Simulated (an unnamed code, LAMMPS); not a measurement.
**A faulty run on amorphous 37HfO2-63TiO2 (mol %) (90 atoms)**

Program: the unnamed code. The cell: 11 Hf, 19 Ti and 60 O.

File input.yaml:

```yaml
crystal:
  lattice:
    - [10.61811, 0.0, 0.0]
    - [0.0, 10.61811, 0.0]
    - [0.0, 0.0, 10.61811]
  atoms:
    - { symbol: Hf, position: [0.51329, 0.85051, 0.34315] }
    - { symbol: Hf, position: [0.07826, 0.97749, 0.21044] }
    - { symbol: Hf, position: [0.36314, 0.70145, 0.82153] }
    - { symbol: Hf, position: [0.43543, 0.18108, 0.50404] }
    - { symbol: Hf, position: [0.57677, 0.78875, 0.03384] }
    - { symbol: Hf, position: [0.70344, 0.71104, 0.65417] }
    - { symbol: Hf, position: [0.26555, 0.87926, 0.5272] }
    - { symbol: Hf, position: [0.46571, 0.56338, 0.46795] }
    - { symbol: Hf, position: [0.62128, 0.31063, 0.22184] }
    - { symbol: Hf, position: [0.00876, 0.69954, 0.73282] }
    - { symbol: Hf, position: [0.2291, 0.13989, 0.78977] }
    - { symbol: Ti, position: [0.96074, 0.97532, 0.93447] }
    - { symbol: Ti, position: [0.68937, 0.57515, 0.21956] }
    - { symbol: Ti, position: [0.41527, 0.41552, 0.73147] }
    - { symbol: Ti, position: [0.32641, 0.97796, 0.05266] }
    - { symbol: Ti, position: [0.36727, 0.50044, 0.06505] }
    - { symbol: Ti, position: [0.91701, 0.31549, 0.29053] }
    - { symbol: Ti, position: [0.89858, 0.26518, 0.82624] }
    [... 66 atom lines left out ...]
    - { symbol: O, position: [0.5955, 0.03802, 0.85306] }
    - { symbol: O, position: [0.42018, 0.98825, 0.45176] }
    - { symbol: O, position: [0.21914, 0.58996, 0.12717] }
    - { symbol: O, position: [0.36877, 0.12959, 0.93957] }
    - { symbol: O, position: [0.30636, 0.34425, 0.12023] }
    - { symbol: O, position: [0.67038, 0.5179, 0.61052] }
kpoints:
  mp_grid: { grid: [1, 1, 1] }
hamiltonian:
  xc: pbe
scf:
  occupations: { method: fixed }
  eigensolver: { kind: { support_functions: { accuracy: tight } } }
  max_iter: 75
output:
  forces: true
```

Run with:

```sh
> dft run input.yaml --threads 4 --pin off --max-ram 8192MiB --backend cpu --events-out ev --progress --plain --runs-dir out
```

The program printed:

```text
Error: YAML parse error: error: line 103 column 47: unknown variant `tight`, expected one of low, medium, high
   --> <input>:103:47
    |
101 | scf:
102 |   occupations: { method: fixed }
103 |   eigensolver: { kind: { support_functions: { accuracy: tight } } }
    |                                               ^ unknown variant `tight`, expected one of low, medium, high
104 |   max_iter: 75
105 | output:
    |
```

Elapsed: 0.02 s, on 4 threads of Arm Neoverse V1, shared host; peak memory 0.023 GiB.

What is at fault here, and what would mend it?

An unknown accuracy word: support_functions.accuracy = "tight".

The fix is to type low, medium or high.

The program refused it before any cycle.

[Logs are printed without paths, hosts, clocks, repeated set-up lines and the standing remarks that a program may print on its own settings, such as how far it seeks lower states.]

[Hosts, paths, dates, database ids (printed as entryN), source tags and the programs' standing remarks are cut or masked in the printed files.]
